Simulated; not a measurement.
# TePtSe monolayer, Janus: from the cell to its phonons, part 2 of 3

Aim: the vibrations of TePtSe monolayer, Janus, their spectra, and whether the structure is stable.

DFT PBEsol, scalar-relativistic, plane waves, PAW.

So far. Step 4 (Relaxing to small forces for the phonons): The largest force component left is 0.19 meV/Å, within the tolerances set.

### Step 5. Modes at Γ

The zone centre comes first: it holds the modes that light can see, as far as symmetry allows. The response to a homogeneous field gives the Born charges and the dielectric tensor, and its change with displacement the Raman tensors.

input.yaml reads:

```yaml
crystal:
  lattice:
    - [3.8405922715, 0.0, 0.0]
    - [-1.9202961358, 3.3260504727, 0.0]
    - [0.0, 0.0, 30.0]
  atoms:
    - { symbol: Pt, position: [0.0, 0.0, 0.3336110261] }
    - { symbol: Se, position: [0.3333333333, 0.6666666667, 0.3760500326] }
    - { symbol: Te, position: [0.6666666667, 0.3333333333, 0.2870056079] }
  periodic: [true, true, false]
kpoints:
  mp_grid: { grid: [9, 9, 1] }
hamiltonian:
  xc: pbesol
scf:
  occupations: { method: fixed }
output:
  eigenvalues: true
phonons:
  method: dfpt
  dielectric: true
  raman: true
```

Launch:

```sh
$ dft run input.yaml --threads 8 --pin off --max-ram 14336MiB --backend cpu --events-out ev --progress --plain --runs-dir out
```

Numbers of over 12 decimals in the logs are rounded to 6 here.

The log of the run:

```text
Warning: phonons.dielectric: true without phonons.rigid_motions: the static dielectric tensor ε⁰ will be withheld (ε∞, Z* and the rows of modes are given); for a crystal or a slab, whose only rigid motions are the translations, set phonons.rigid_motions: translations
[...]
Crystal: 3 atoms, lattice volume = 383.220 Å³
Basis set: ecut = 420 eV, 7493 PW (Γ), exchange–correlation on 54×54×432 points (8 copies of the dense FFT grid, shifted against one another)
Bands: 30, of which v1, the nominal top of the filled ones, is band 25 counted from 1 (24 counted from 0)
Symmetry: 6 space group operations
k-points: 25 of 81 (irreducible under 2 space group operations, time reversal used)
[...]
SCF iter   1: F=—  HF=-24710.487774 eV  |F-HF|=—  |Δ(HF+E_count)|=         —  Δρ=1.98e-3  dr2=2.45e-2  ethr=1.77e-3  ⟨swp⟩=7.6  Hψ=3667  notcnv=0  defer=75
[...]
SCF iter  11: F=-24710.480870 eV  HF=-24710.480870 eV  |F-HF|=7.28e-11  |Δ(HF+E_count)|=  9.53e-10  Δρ=5.89e-8  dr2=3.84e-11  ethr=1.00e-12  ⟨swp⟩=29.8  Hψ=7628  notcnv=0
SCF 1 converged in 11 iterations: F = -24710.480870 eV  dr2 = 3.84e-11
[...]
NSCF: frozen V_eff on 2 k-points
DFPT response loops at Γ: preconditioner auto → none (the input reference at scf.mixing.eps_inf says where Resta's filter doesn't serve); β = 0.50; Broyden in place of MSR1
── the response to a field inside a basis, on 16×16×2 k-points: an SCF that follows is theirs, and a resumed run solves both again ──
Bands: 26, of which v1, the nominal top of the filled ones, is band 25 counted from 1 (24 counted from 0)
k-points: 136
[...]
Eigensolver: Dense (136 Hₖ)
SCF iter   1: F=—  HF=-24710.465760 eV  |F-HF|=—  |Δ(HF+E_count)|=         —  Δρ=9.57e-5  dr2=1.08e-5  ethr=1.00e-1
[...]
SCF iter   8: F=-24710.465764 eV  HF=-24710.465764 eV  |F-HF|=3.57e-10  |Δ(HF+E_count)|=   3.51e-9  Δρ=7.76e-8  dr2=3.54e-11  ethr=1.06e-12
SCF 1 converged in 8 iterations: F = -24710.465764 eV  dr2 = 3.54e-11
[...]
SCF converged after 11 iterations
Free energy (F): -24710.480870 eV
[...]
Internal energy: -24710.480870 eV  (E = F + TS)
E sigma→0 (E₀):  -24710.480870 eV
Fermi energy:    -5.243148 eV
[...]
--- Band table (eV; the first three rows and the last of 25) ---
  k-point 0: bands = [... 21 lower, -6.9556, -5.8394, -5.2431, -5.2431, -2.4358, -2.4358, -1.3501 (-1.3503°), -0.3730, ... 1 higher]
  k-point 1: bands = [... 21 lower, -7.2187, -5.7507, -5.4359, -5.3097, -3.3214, -2.6473, -0.9471 (-0.9477°), -0.0472, ... 1 higher]
  k-point 2: bands = [... 21 lower, -7.7125, -6.0685, -5.6657, -5.4486, -4.2164, -2.8795, -0.3552 (-0.3555°), -0.2657, ... 1 higher]
  k-point 24: bands = [... 21 lower, -7.9001, -7.1169, -6.8999, -5.7461, -4.1666, -3.3176, -0.0258 (-0.0258°), 0.7489, ... 1 higher]
  ° read free of the cell's end (the report's vacuum.weakly_bound_levels)
--- Phonons (Γ-DFPT): 6 representative perturbations + reference, on 25 of 81 k-points (Σ response iterations 28) ---
  k mesh reduced under 2 symmetry operations, with k and −k counted as one. Each operation leaves every solved perturbation unchanged. A smaller set is not considered because the run solves the response to a homogeneous field
  ASR residual: 6.159e-5 → 0.000e0 eV/Å²; symmetrization residual: 6.818e-5 eV/Å²
  ASR residual per site (eV/Å²): 4.91e-5 6.16e-5 1.27e-5
  Γ frequencies (cm⁻¹): 0.00 0.00 0.00 151.62 151.62 173.51 198.57 198.57 209.46
  ε∞ (high-frequency dielectric tensor):
        5.106390     0.000000    -0.000000
        0.000000     5.106390    -0.000000
       -0.000000    -0.000000     1.172673
  α∞ (the layer's polarisability for a field applied outside it; Å, Gaussian; ε∞ is over the cell's 30.000 Å):
        9.803285     0.000000    -0.000000
        0.000000     9.803285    -0.000000
       -0.000000    -0.000000     0.412226
  ε⁰ (static dielectric tensor): not given — the deck does not say what the cell's rigid motions are, and on a molecule in a box or a wire the rigid rotations would enter the sum over the modes at Γ. For a crystal or a slab, whose only rigid motions are the translations, set phonons.rigid_motions: translations.
  Born effective charges Z* (e; rows j = field, columns β = displacement):
    site 0:
         1.80124    0.00000    0.00000
         0.00000    1.80124   -0.00000
        -0.00000   -0.00000   -0.04414
    site 1:
        -1.69472   -0.00000   -0.00000
        -0.00000   -1.69472    0.00000
         0.00000    0.00000    0.01156
    site 2:
        -0.10652    0.00000   -0.00000
         0.00000   -0.10652    0.00000
         0.00000    0.00000    0.03258
  Z* charge neutrality: 1.281e-3 e pre-enforcement
  solved inside a basis spanned on kpoints, on 16×16×2 k-points transformed towards the longest dipole: ε∞ is read to err by 2.0e-2, Z* by 2.0e-2 e (field_mesh: kpoints solves on kpoints); Z* is corrected for what the basis lacks
  Raman tensors (in the event stream and the table raman_tensors.tsv): an entry may err by 2.0e1 Å², one of the second-order susceptibility by 1.0e1 pm/V (basis, points and sum rule); their sum over the sites missed zero by 7.777e-4 Å² ahead of its enforcement
  optical modes at Γ without the LO–TO term, one row a degenerate level:
      ω (cm⁻¹)  modes    IR ((D/Å)²/amu)  static Raman (Å⁴/amu)  depolarisation
        151.62      2             0.5206              2697.2617           0.750
        173.51      1             0.0002                96.8568           0.104
        198.57      2             1.9290                 3.0117           0.750
        209.46      1             0.0003              2992.2533           0.127
```

The job ended after 14 min (8 threads of Arm Neoverse V1, shared host; peak memory 4.1 GiB).

Reading the cycles: dr2 is the Hartree energy of the density residual (eV), the measure of convergence; HF is the Harris–Foulkes estimate of the energy, which meets the free energy F at convergence.

This step gave:

```yaml
sum_rule_residual_before_enforcement: 6.16e-5 eV/Å²
miss_of_the_charge_sum_rule: 0.001281 e
estimated_error_of_the_dielectric_tensor: 0.01963
estimated_error_of_the_born_charges: 0.02016 e
point_group: 3m
highest_optical_mode_at_the_zone_centre_no_lo_to_term: 209.5 cm⁻¹
lowest_optical_zone_centre_mode: 151.6 cm⁻¹
largest_born_charge_third_of_the_trace: 1.186 e
```

Without the LO-TO term. Patterns of degenerate modes are one choice out of their space. Modes at Γ, with each element's share of the kinetic energy:

```
mode  frequency (cm⁻¹)  symmetry  Pt %  Se %  Te %
   1               0.0  acoustic    49    20    32
   2               0.0  acoustic    49    20    32
   3               0.0  acoustic    49    20    32
   4             151.6         E     2    47    51
   5             151.6         E     2    47    51
   6             173.5        A1    10    26    63
   7             198.6         E    49    33    17
   8             198.6         E    49    33    17
   9             209.5        A1    41    54     5
```

Displacements in mode 5 (151.6 cm⁻¹), the largest set to 1:
```
Pt1 -0.13 -0.02  0.00
Se2 -1.00 -0.12  0.00
Te3  0.82  0.10  0.00
```

Displacements in mode 9 (209.5 cm⁻¹), the largest set to 1:
```
Pt1  0.00  0.00 -0.56
Se2  0.00  0.00  1.00
Te3  0.00  0.00  0.23
```

High-frequency dielectric tensor, averaged over the cell of height 30.0 Å or as lengthened by the program, vacuum included. Tensor:

```
       x      y      z
x  5.106      0      0
y      0  5.106      0
z      0      0  1.173
```

Born charge (rows field, columns displacement) (e), principal values of the symmetric part by kind of site:

```
atom  atoms with these values    low  middle  high   mean
 Pt1                        1  -0.04    1.80  1.80   1.19
 Se2                        1  -1.69   -1.69  0.01  -1.13
 Te3                        1  -0.11   -0.11  0.03  -0.06
```

In full for Te3:

```
-0.11  0.00  0.00
 0.00 -0.11  0.00
 0.00  0.00  0.03
```

Transverse modes. Lines of the infrared spectrum (strongest = 100):

```
position (cm⁻¹)  label  relative intensity
            152      E                  27
            174     A1                 0.0
            199      E                 100
            210     A1                 0.0
```

Activity x (w_L - w)^4 (n + 1)/w, 532 nm, 300 K; the tensors are static ones, while 532 nm light lies above the computed direct gap, where resonance would change the heights. Lines of the Raman spectrum (strongest = 100):

```
position (cm⁻¹)  label  relative intensity
            152      E                 100
            174     A1                 2.9
            199      E                 0.1
            210     A1                  65
```

Before it was imposed, the acoustic sum rule was missed by 6.2e-5 eV/Å² and the charge sum rule by 0.0013 e. Small misses are needed for a sound result but don't prove that mesh and cutoff are converged. The lowest optical mode is real, 152 cm⁻¹.

[end of part 2 of 3]

[Logs are printed without paths, hosts, clocks, repeated set-up lines and the standing remarks that a program may print on its own settings, such as how far it seeks lower states.]

[Hosts, paths, dates, database ids (printed as entryN), source tags and the programs' standing remarks are cut or masked in the printed files.]
